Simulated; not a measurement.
# Te2Pt (1T monolayer): converging the G0W0 gap

Aim: see how the G0W0 gap of Te2Pt (1T monolayer) on PBE moves with empty bands and screening cutoff, and what each rung costs.

Method: G0W0 on PBE, plane waves, PAW; PAW set soft_1.

## Step 1: Starting point

The cell holds 3 atoms: 1 Pt and 2 Te. Its edges and angles: a = 4.027 Å, b = 4.027 Å, c = 28.700 Å, α = 90.0°, β = 90.0°, γ = 120.0°. Vacuum lies along c.

The structure was relaxed with PBE. The runs that relaxed it are not among those shown. Spin-orbit coupling is left out unless a step names it. The Coulomb interaction is cut off across the vacuum.

## Step 2: 128 empty bands, screening to 27 eV

G0W0 replaces the xc potential by the self-energy, built once from these orbitals. Only a window of levels is corrected, while the sums run over the empty bands that the input names. This step takes PAW set soft_1 files.

Contents of input.yaml:

```yaml
crystal:
  lattice:
    - [4.0267128038, 0.0, 0.0]
    - [-2.0133564019, 3.4872355818, 0.0]
    - [0.0, 0.0, 28.7]
  atoms:
    - { symbol: Pt, position: [0.0, 0.0, 0.5] }
    - { symbol: Te, position: [0.3333333333, 0.6666666667, 0.5483232634] }
    - { symbol: Te, position: [0.6666666667, 0.3333333333, 0.4516767366] }
  periodic: [true, true, false]
kpoints:
  mp_grid: { grid: [6, 6, 1] }
hamiltonian:
  xc: pbe
  pseudopotentials: { kind: paw, paw: { folder: soft_1 } }
scf:
  occupations: { method: fixed }
gw:
  n_empty_bands: 128
  ecut_chi: 27.0
  qp_bands: [v2, c2]
  qp_kpoints: band_edges
  screening: { model: contour_deformation }
```

On the command line:

```bash
> dft run input.yaml --threads 4 --pin off --max-ram 17510MiB --backend cpu --events-out ev --progress --plain --runs-dir out
```

Numbers of over 12 decimals in the logs are rounded to 6 here.

The log of the run:

```text
Engine: dft, aarch64-unknown-linux-gnu
Pseudopotentials: kind: paw
Pseudopotential: Pt, paw, valence charge 18, recommended cutoff 420 eV (normal), soft_1/Pt.paw
Pseudopotential: Te, paw, valence charge 16, recommended cutoff 420 eV (normal), soft_1/Te.paw
Functional definition: PBE
  parameter kappa = 0.804
  parameter beta = 0.066725
  exchange = pbe_x(kappa = kappa, mu = beta*pi^2/3)
  correlation = pbe_c(beta = beta)
Crystal: 3 atoms, lattice volume = 403.008 Å³
Basis set: ecut = 420 eV, 7907 PW (Γ)
Bands: 30, of which v1, the nominal top of the filled ones, is band 25 counted from 1 (24 counted from 0)
Symmetry: 12 space group operations
Space group: P-3m1 (ITA 164), of the structure as read, at distance tolerance 7.4e-5 Å
k-points: 7 of 36
Non-local potential: Pt, projectors of the file, l = 0: 3, l = 1: 2, l = 2: 2, l = 3: 1
Non-local potential: Te, projectors of the file, l = 0: 2, l = 1: 2, l = 2: 2, l = 3: 1
PAW form: soft (Blöchl's): semilocal exchange-correlation on the pseudo side does not see the compensation charge
PAW one-centre angular grid: Pt, 590 points (default); XC on 64 Gauss nodes
PAW one-centre angular grid: Te, 590 points (default); XC on 64 Gauss nodes
Initial density: superposition of atomic densities (neutral atoms: chi_scale 0, normalization atom)
Initial wavefunctions: pseudopotential atomic-orbital guess
Functional: x = pbe(κ = 0.804, μ = 0.219515), c = pbe(β = 0.066725)
SCF iter   1: F=—  HF=-26486.347989 eV  |F-HF|=—  |Δ(HF+E_count)|=         —  Δρ=2.51e-2  dr2=2.38e0  ethr=3.10e-3  ⟨swp⟩=7.1  Hψ=974  notcnv=0  defer=19
preconditioner: auto → Resta (q_TF=auto, 1.927 Å⁻¹)  ε∞=2.1  [insulator: Δε(μ)=1.335 eV  Ē_g=8.274 eV  n_scr=58 (ndim 8)  ℏωp=8.7 eV  f_vac=0.760  ε∞_Penn≈2.1  vacuum switching on, ρ_ref=5.0e-3 e/Å³]
SCF iter   2: F=—  HF=-26486.203436 eV  |F-HF|=—  |Δ(HF+E_count)|=   1.45e-1  Δρ=1.38e-2  dr2=1.72e0  ethr=3.10e-3  ⟨swp⟩=4.0  Hψ=546  notcnv=0  defer=21
SCF iter   3: F=—  HF=-26485.909879 eV  |F-HF|=—  |Δ(HF+E_count)|=   2.94e-1  Δρ=6.99e-3  dr2=1.03e-1  ethr=3.10e-3  ⟨swp⟩=2.7  Hψ=351  notcnv=0  defer=21
SCF iter   4: F=—  HF=-26485.894161 eV  |F-HF|=—  |Δ(HF+E_count)|=   1.57e-2  Δρ=9.95e-4  dr2=2.41e-3  ethr=2.07e-4  ⟨swp⟩=3.0  Hψ=376  notcnv=0  defer=21
SCF iter   5: F=—  HF=-26485.894544 eV  |F-HF|=—  |Δ(HF+E_count)|=   3.83e-4  Δρ=2.51e-4  dr2=2.11e-4  ethr=4.82e-6  ⟨swp⟩=4.0  Hψ=550  notcnv=0  defer=21
SCF iter   6: F=—  HF=-26485.894627 eV  |F-HF|=—  |Δ(HF+E_count)|=   8.23e-5  Δρ=5.21e-5  dr2=1.81e-5  ethr=4.22e-7  ⟨swp⟩=3.6  Hψ=405  notcnv=0  defer=21
SCF iter   7: F=—  HF=-26485.894634 eV  |F-HF|=—  |Δ(HF+E_count)|=   7.34e-6  Δρ=1.27e-5  dr2=7.02e-7  ethr=3.63e-8  ⟨swp⟩=3.1  Hψ=392  notcnv=0  defer=21
SCF iter   8: F=-26485.894635 eV  HF=-26485.894635 eV  |F-HF|=2.80e-8  |Δ(HF+E_count)|=   1.18e-6  Δρ=3.60e-6  dr2=7.06e-8  ethr=2.00e-10  ⟨swp⟩=22.1  Hψ=1409  notcnv=0
SCF 1 converged in 8 iterations: F = -26485.894635 eV  dr2 = 7.06e-8
  greatest PAW one-centre occupation: 1.000 electrons in one spin orbital (limit 2), on the Pt atom at site 0 (counted from 0), in its partial waves of l = 0
NSCF: frozen V_eff on 7 k-points
G₀W₀ screening: q 1/7
[... further progress lines ...]
SCF converged after 8 iterations
Free energy (F): -26485.894635 eV
Harris-Foulkes:  -26485.894635 eV  (|F-HF|=2.80e-8)
Internal energy: -26485.894635 eV  (E = F + TS)
E sigma→0 (E₀):  -26485.894635 eV
Fermi energy:    -4.795348 eV
--- Per-component energies (eV) ---
  E_band       = -1594.209282
  E_kinetic    = 940.070859
  E_local      = -98250.472858  (includes V_loc(G=0)·N_el)
  E_nonlocal   = 334.208346
  E_hartree    = 48482.816853
  E_xc         = -476.773639
  E_vxc        = -474.511017  (∫ρ·V_xc dr)
  E_paw        = -18826.063367  (= ΣΔE_a)
  E_vpaw       = -1109.158501  (= ΣTr[D̂ρ^β])
  E_aug_tail   = 0.001249  (compensation charges beyond the density's cutoff)
  E_ewald      = 41310.317922
  E_smearing   = -0.000000  (= −TS)
  E_closure    = -0.000000  (closes the sum)
  Σ components = -26485.894635   (vs F -26485.894635, Δ=0.00e0)
--- Band table (eV; the first three rows and the last of 7) ---
  k-point 0: bands = [... 21 lower, -6.6656, -5.4081, -4.7953, -4.7953, -2.4642, -2.4642, -0.9808 (-0.9813°), -0.7018, ... 1 higher]
  k-point 1: bands = [... 21 lower, -7.1722, -5.5220, -5.0921, -5.0344, -3.7988, -2.7470, -0.3399, -0.1992, ... 1 higher]
  k-point 2: bands = [... 21 lower, -7.5762, -6.7051, -6.0544, -5.7007, -3.5847, -2.7855, -1.3649, 0.4397, ... 1 higher]
  k-point 6: bands = [... 21 lower, -7.8342, -7.2196, -6.4300, -6.4300, -3.6984, -3.6984, -0.3663, 1.8030, ... 1 higher]
  ° read free of the cell's end (the report's vacuum.weakly_bound_levels)
--- G₀W₀: contour deformation, 7 samples at zero and on the imaginary axis and 1 off it, 36 q-points, 128 empty bands' worth ---
  eigenvalues of the whole cell's RPA ε∞ on this k-mesh (on a slab, of 1 + 4πα/V) = 1.1839, 6.7578, 6.7578; static W/v taken at q = 0 is 0.359405
  bands read: the sum over 153 bands ends inside a degenerate multiplet in 1 slot, whose members it reads at an even weight; the widest, k=6: bands 153 to 154 (counted from 1) at 1/2 each
  gw.qp_kpoints: band_edges: 6 of 7 stored k-points solved, in 1 pass; an edge of the gap read off the rows below is read off those points alone
    valence top: of the k-points left out ik 3 came nearest to being solved in a further pass, in band 25 (counted from 1, as in the quasiparticle table): it holds the edge there only if its correction is more favourable than any solved in that band by at least 1.584 eV; those differ by 0.185 eV
    conduction bottom: of the k-points left out ik 3 came nearest to being solved in a further pass, in band 26 (counted from 1, as in the quasiparticle table): it holds the edge there only if its correction is more favourable than any solved in that band by at least 0.641 eV; those differ by 0.148 eV
    ik  band        ε_KS         Σx   Σc(E_QP)       V_xc       Z   E_QP_lin       E_QP  E_QP is
     0    24     -4.7953   -15.9991     1.2391   -15.0287  0.7044    -4.5300    -4.5267  root
     0    25     -4.7953   -15.9991     1.2391   -15.0287  0.7044    -4.5300    -4.5267  root
     0    26     -2.4642   -15.9758    -2.5068   -19.2773  0.6628    -1.6379    -1.6694  root
     0    27     -2.4642   -15.9758    -2.5068   -19.2773  0.6628    -1.6379    -1.6694  root
     1    24     -5.0921   -17.6101     1.6897   -16.1456  0.7014    -4.8695    -4.8669  root
     1    25     -5.0344   -14.4158     1.2961   -13.2033  0.6924    -4.9512    -4.9508  root
     1    26     -3.7988   -15.0152    -2.0468   -17.7537  0.7055    -3.0683    -3.1071  root
     1    27     -2.7470   -14.9335    -2.6118   -18.3098  0.6807    -1.9232    -1.9824  root
     2    24     -6.0544   -18.7765     2.3279   -16.5925  0.6847    -5.9093    -5.9105  root
     2    25     -5.7007   -17.1240     1.8962   -15.3141  0.6771    -5.6150    -5.6144  root
     2    26     -3.5847   -14.7588    -2.1677   -17.6098  0.6965    -2.8612    -2.9014  root
     2    27     -2.7855   -14.8050    -2.6993   -18.2558  0.6629    -1.9927    -2.0340  root
     4    24     -6.1122   -20.3593     2.5048   -17.9831  0.6857    -5.9838    -5.9836  root
     4    25     -5.0852   -16.5400     1.6341   -15.0417  0.6946    -4.9504    -4.9494  root
     4    26     -3.7329   -13.7299    -2.3149   -16.6915  0.7003    -3.0517    -3.0862  root
     4    27     -3.4692   -14.5536    -2.3547   -17.6323  0.6953    -2.6946    -2.7452  root
     5    24     -6.6013   -19.9549     2.9213   -17.1068  0.6576    -6.5286    -6.5282  root
     5    25     -5.9194   -19.2830     2.4484   -16.9308  0.6678    -5.8243    -5.8232  root
     5    26     -3.7152   -14.1319    -2.2864   -17.0666  0.6978    -3.0319    -3.0669  root
     5    27     -3.1658   -14.7325    -2.6952   -18.1550  0.6776    -2.3830    -2.4385  root
     6    24     -6.4300   -23.4845     3.4841   -20.0871  0.6587    -6.3437    -6.3433  root
     6    25     -6.4300   -23.4845     3.4841   -20.0871  0.6587    -6.3437    -6.3433  root
     6    26     -3.6984   -14.0302    -2.4327   -17.1345  0.6948    -2.9874    -3.0267  root
     6    27     -3.6984   -14.0302    -2.4327   -17.1345  0.6948    -2.9874    -3.0267  root
```

Elapsed: 37 s, on 4 threads of Arm Neoverse V1, shared host; peak memory 1 GiB.

Numbers from this step:

```
bands summed                                 : 153
plane waves in the screening matrix          : 127
q-points in the mesh                         : 36
G0W0 gap on the mesh                         : 1.420 eV
k of the valence top                         : 0, 0, 0
k of the conduction bottom                   : 0, 0.1667, 0
starting gap on the mesh                     : 0.9965 eV
Z at the valence top                         : 0.7044
Z at the conduction bottom                   : 0.7055
least direct G0W0 gap on the computed points : 1.760 eV
```

The gap on the mesh goes from 1.00 eV to 1.42 eV, a correction of +0.42 eV. Between the two edge states, bare exchange in place of the xc potential would open the gap by 3.71 eV, and correlation takes back 3.29 eV.

## Step 3: 363 empty bands, screening to 54 eV

Another rung: the empty bands reach about as high as the screening cutoff, so the two stay in balance.

Edit input.yaml of step 2 so:

```diff
@@ -18,4 +18,4 @@
 gw:
-  n_empty_bands: 128
-  ecut_chi: 27.0
+  n_empty_bands: 363
+  ecut_chi: 54.0
   qp_bands: [v2, c2]
```

The log of the run:

```text
[...]
Crystal: 3 atoms, lattice volume = 403.008 Å³
Basis set: ecut = 420 eV, 7907 PW (Γ)
Bands: 30, of which v1, the nominal top of the filled ones, is band 25 counted from 1 (24 counted from 0)
Symmetry: 12 space group operations
[...]
k-points: 7 of 36
[...]
SCF iter   1: F=—  HF=-26486.347989 eV  |F-HF|=—  |Δ(HF+E_count)|=         —  Δρ=2.51e-2  dr2=2.38e0  ethr=3.10e-3  ⟨swp⟩=7.1  Hψ=974  notcnv=0  defer=19
[...]
SCF iter   8: F=-26485.894635 eV  HF=-26485.894635 eV  |F-HF|=2.80e-8  |Δ(HF+E_count)|=   1.18e-6  Δρ=3.60e-6  dr2=7.06e-8  ethr=2.00e-10  ⟨swp⟩=22.1  Hψ=1409  notcnv=0
SCF 1 converged in 8 iterations: F = -26485.894635 eV  dr2 = 7.06e-8
[...]
NSCF: frozen V_eff on 7 k-points
G₀W₀ screening: q 1/7
[... further progress lines ...]
SCF converged after 8 iterations
Free energy (F): -26485.894635 eV
[...]
Internal energy: -26485.894635 eV  (E = F + TS)
E sigma→0 (E₀):  -26485.894635 eV
Fermi energy:    -4.795348 eV
[...]
--- Band table (eV; the first three rows and the last of 7) ---
  k-point 0: bands = [... 21 lower, -6.6656, -5.4081, -4.7953, -4.7953, -2.4642, -2.4642, -0.9808 (-0.9813°), -0.7018, ... 1 higher]
  k-point 1: bands = [... 21 lower, -7.1722, -5.5220, -5.0921, -5.0344, -3.7988, -2.7470, -0.3399, -0.1992, ... 1 higher]
  k-point 2: bands = [... 21 lower, -7.5762, -6.7051, -6.0544, -5.7007, -3.5847, -2.7855, -1.3649, 0.4397, ... 1 higher]
  k-point 6: bands = [... 21 lower, -7.8342, -7.2196, -6.4300, -6.4300, -3.6984, -3.6984, -0.3663, 1.8030, ... 1 higher]
  ° read free of the cell's end (the report's vacuum.weakly_bound_levels)
[...]
0    24     -4.7953   -15.9991     0.8742   -15.0287  0.6988    -4.8920    -4.8915  root
     0    25     -4.7953   -15.9991     0.8742   -15.0287  0.6988    -4.8920    -4.8915  root
     0    26     -2.4642   -15.9758    -2.7824   -19.2773  0.6549    -1.9297    -1.9451  root
     0    27     -2.4642   -15.9758    -2.7824   -19.2773  0.6549    -1.9297    -1.9451  root
     1    24     -5.0921   -17.6101     1.3543   -16.1456  0.6962    -5.2029    -5.2022  root
     1    25     -5.0344   -14.4158     1.0077   -13.2033  0.6868    -5.2418    -5.2392  root
     1    26     -3.7988   -15.0152    -2.2825   -17.7537  0.7002    -3.3292    -3.3428  root
     1    27     -2.7470   -14.9335    -2.8806   -18.3098  0.6724    -2.2256    -2.2512  root
[...]
6    24     -6.4300   -23.4845     3.2751   -20.0871  0.6523    -6.5532    -6.5523  root
     6    25     -6.4300   -23.4845     3.2751   -20.0871  0.6523    -6.5532    -6.5523  root
     6    26     -3.6984   -14.0302    -2.6657   -17.1345  0.6890    -3.2461    -3.2598  root
     6    27     -3.6984   -14.0302    -2.6657   -17.1345  0.6890    -3.2461    -3.2598  root
```

The job ended after 2.5 min (4 threads; peak memory 2.4 GiB; 9.5 min of CPU time).

This step gave:

```yaml
bands_summed: 388
plane_waves_in_the_screening_matrix: 389
q_points_in_the_mesh: 36
g0w0_gap_on_the_mesh: 1.549 eV
k_of_the_valence_top: 0, 0, 0
k_of_the_conduction_bottom: 0, 0.1667, 0
starting_gap_on_the_mesh: 0.9965 eV
z_at_the_valence_top: 0.6988
z_at_the_conduction_bottom: 0.7002
least_direct_g0w0_gap_on_the_computed_points: 1.859 eV
```

Against the run with 6×6×1 mesh, 128 empty bands, screening to 27 eV, PAW set soft_1 files, the gap moves by +0.13 eV.

## Step 4: 781 empty bands, screening to 90 eV

Edit input.yaml of step 3 so:

```diff
@@ -17,5 +17,6 @@
   occupations: { method: fixed }
+  convergence: { dr2_threshold: 1.0e-10 }
 gw:
-  n_empty_bands: 363
-  ecut_chi: 54.0
+  n_empty_bands: 781
+  ecut_chi: 90.0
   qp_bands: [v2, c2]
```

The log of the run:

```text
[...]
Crystal: 3 atoms, lattice volume = 403.008 Å³
Basis set: ecut = 420 eV, 7907 PW (Γ)
Bands: 30, of which v1, the nominal top of the filled ones, is band 25 counted from 1 (24 counted from 0)
Symmetry: 12 space group operations
[...]
k-points: 7 of 36
[...]
1    27     -2.7471   -14.9334    -3.0997   -18.3097  0.6692    -2.4630    -2.4705  root
[...]
6    24     -6.4302   -23.4842     3.0789   -20.0868  0.6494    -6.7546    -6.7486  root
     6    25     -6.4302   -23.4842     3.0789   -20.0868  0.6494    -6.7546    -6.7486  root
     6    26     -3.6985   -14.0301    -2.8563   -17.1344  0.6864    -3.4466    -3.4505  root
     6    27     -3.6985   -14.0301    -2.8563   -17.1344  0.6864    -3.4466    -3.4505  root
[key lines of the parts left out:]
SCF converged after 10 iterations
Free energy (F): -26485.894635 eV
Fermi energy:    -4.795420 eV
```

Elapsed: 11 min, on 4 threads; peak memory 5.9 GiB.

Numbers from this step:

```
bands summed                                 : 806
plane waves in the screening matrix          : 783
G0W0 gap on the mesh                         : 1.617 eV
k of the valence top                         : 0, 0, 0
k of the conduction bottom                   : 0, 0.1667, 0
starting gap on the mesh                     : 0.9965 eV
least direct G0W0 gap on the computed points : 1.911 eV
```

Against the run with 6×6×1 mesh, 363 empty bands, screening to 54 eV, PAW set soft_1 files, the gap moves by +0.07 eV.

## Step 5: Changing the k mesh: 3×3×1 mesh, 363 empty bands, screening to 54 eV, PAW set soft_1 files

Only the mesh changes. It samples the long-range screening, which converges on its own terms. Bands and cutoff differ from the step before, so it is read against an earlier run that matches them.

Edit input.yaml of step 4 so:

```diff
@@ -11,3 +11,3 @@
 kpoints:
-  mp_grid: { grid: [6, 6, 1] }
+  mp_grid: { grid: [3, 3, 1] }
 hamiltonian:
@@ -17,6 +17,5 @@
   occupations: { method: fixed }
-  convergence: { dr2_threshold: 1.0e-10 }
 gw:
-  n_empty_bands: 781
-  ecut_chi: 90.0
+  n_empty_bands: 363
+  ecut_chi: 54.0
   qp_bands: [v2, c2]
```

The log of the run:

```text
[...]
Crystal: 3 atoms, lattice volume = 403.008 Å³
Basis set: ecut = 420 eV, 7907 PW (Γ)
Bands: 30, of which v1, the nominal top of the filled ones, is band 25 counted from 1 (24 counted from 0)
Symmetry: 12 space group operations
[...]
k-points: 3 of 9
[...]
1    26     -3.4422   -14.5576    -2.5075   -17.6583  0.7328    -2.8373    -2.8490  root
     1    27     -2.5949   -14.9352    -2.6706   -18.2673  0.7172    -1.9236    -1.9334  root
     2    24     -6.2624   -23.5171     3.1472   -20.1223  0.7071    -6.5123    -6.5100  root
     2    25     -6.2624   -23.5171     3.1472   -20.1223  0.7071    -6.5123    -6.5100  root
     2    26     -3.5353   -14.0320    -2.5725   -17.1780  0.7338    -2.9518    -2.9618  root
     2    27     -3.5353   -14.0320    -2.5725   -17.1780  0.7338    -2.9518    -2.9618  root
[key lines of the parts left out:]
SCF converged after 8 iterations
Free energy (F): -26486.010003 eV
Fermi energy:    -4.605736 eV
```

The job ended after 35 s (4 threads; peak memory 1.8 GiB; 2.1 min of CPU time).

Numbers from this step:

```
bands summed                                 : 388
plane waves in the screening matrix          : 389
G0W0 gap on the mesh                         : 1.846 eV
k of the valence top                         : 0, 0, 0
k of the conduction bottom                   : 0.3333, 0.3333, 0
starting gap on the mesh                     : 1.070 eV
least direct G0W0 gap on the computed points : 2.989 eV
```

Against the run with 6×6×1 mesh, 363 empty bands, screening to 54 eV, PAW set soft_1 files, the gap moves by +0.30 eV, while the start moved by +0.07 eV. A band edge is found at another k point on this mesh.

## Step 6: The runs together

Times are wall times on 4 threads of Arm Neoverse V1, shared host, good to a factor of about two.

| mesh | files | frequency | bands summed | cutoff (eV) | start (eV) | G0W0 (eV) | time | host memory (GiB) |
| --- | --- | --- | --- | --- | --- | --- | --- | --- |
| 6×6×1 | PAW set soft_1 | contour deformation | 153 | 27 | 0.997 | 1.420 | 37 s | 1.00 |
| 6×6×1 | PAW set soft_1 | contour deformation | 388 | 54 | 0.997 | 1.549 | 2.5 min | 2.4 |
| 6×6×1 | PAW set soft_1 | contour deformation | 806 | 90 | 0.996 | 1.617 | 11 min | 5.9 |
| 3×3×1 | PAW set soft_1 | contour deformation | 388 | 54 | 1.070 | 1.846 | 35 s | 1.8 |

How the two edges are built up, in eV (the quasiparticle level is the starting level plus Σx plus Σc less Vxc):

| run | edge | start | Σx | Σc | Vxc | Z | QP |
| --- | --- | --- | --- | --- | --- | --- | --- |
| 153 bands | valence top | -4.80 | -16.00 | 1.24 | -15.03 | 0.70 | -4.53 |
| 153 bands | conduction bottom | -3.80 | -15.02 | -2.05 | -17.75 | 0.71 | -3.11 |
| 388 bands | valence top | -4.80 | -16.00 | 0.87 | -15.03 | 0.70 | -4.89 |
| 388 bands | conduction bottom | -3.80 | -15.02 | -2.28 | -17.75 | 0.70 | -3.34 |
| 806 bands | valence top | -4.80 | -16.00 | 0.61 | -15.03 | 0.70 | -5.16 |
| 806 bands | conduction bottom | -3.80 | -15.02 | -2.48 | -17.75 | 0.70 | -3.54 |

## Step 7: Summary of results

```json
{
  "153 bands, 27 eV": "1.420 eV",
  "388 bands, 54 eV": "1.549 eV",
  "806 bands, 90 eV": "1.617 eV",
  "estimated limit in bands and cutoff": "1.68 eV",
  "mesh and start": "6×6×1, PBE"
}
```

A line in one over the bands through the two highest rungs gives 1.68 eV, +0.06 eV from the top rung; the pair below gives 1.63 eV, so the estimate is still climbing. The rungs stand 0.26 eV (153 bands), 0.13 eV (388 bands) and 0.06 eV (806 bands) from it. From 153 to 806 bands the gap moves by +0.20 eV while the time grows 17-fold. Σc changes by −0.63 eV at the valence top and −0.44 eV at the conduction bottom, so the levels themselves move more than the gap between them. On the 3×3×1 mesh in place of 6×6×1 the gap differs by +0.30 eV, of which +0.07 eV is already in the start. The cheapest rung within 0.1 eV of this estimate is that with 806 bands (11 min). The 6×6×1 mesh misses a band edge: over a band path and its finer mesh (run apart) the PBE gap is 0.80 eV, so the G0W0 gap over the zone may lie about 0.20 eV below its value on the mesh. The mesh in the plane is coarse for a sheet; gap and any exciton binding can still move on denser ones. The runs have no spin polarisation. For a closed low-spin shell that is the natural state; where a d or f shell is open it is a constraint, and the gap is then not the crystal's own. With d states at the gap, one-shot GW leans hard on its start. The many-body steps are scalar-relativistic: spin-orbit coupling is not in them.

[Paths, hosts, dates, memory and timing lines, banners, echoed tables and standing remarks are left out of the program output.]

[Logs are printed without paths, hosts, clocks, repeated set-up lines and the standing remarks that a program may print on its own settings, such as how far it seeks lower states.]

[Runs of the session that timed out or met a known fault of the program may be left out.]

[Cells called generated may have been cut or substituted from an entry of the Crystallography Open Database or the Materials Project.]

[Hosts, paths, dates, database ids (printed as entryN), source tags and the programs' standing remarks are cut or masked in the printed files.]
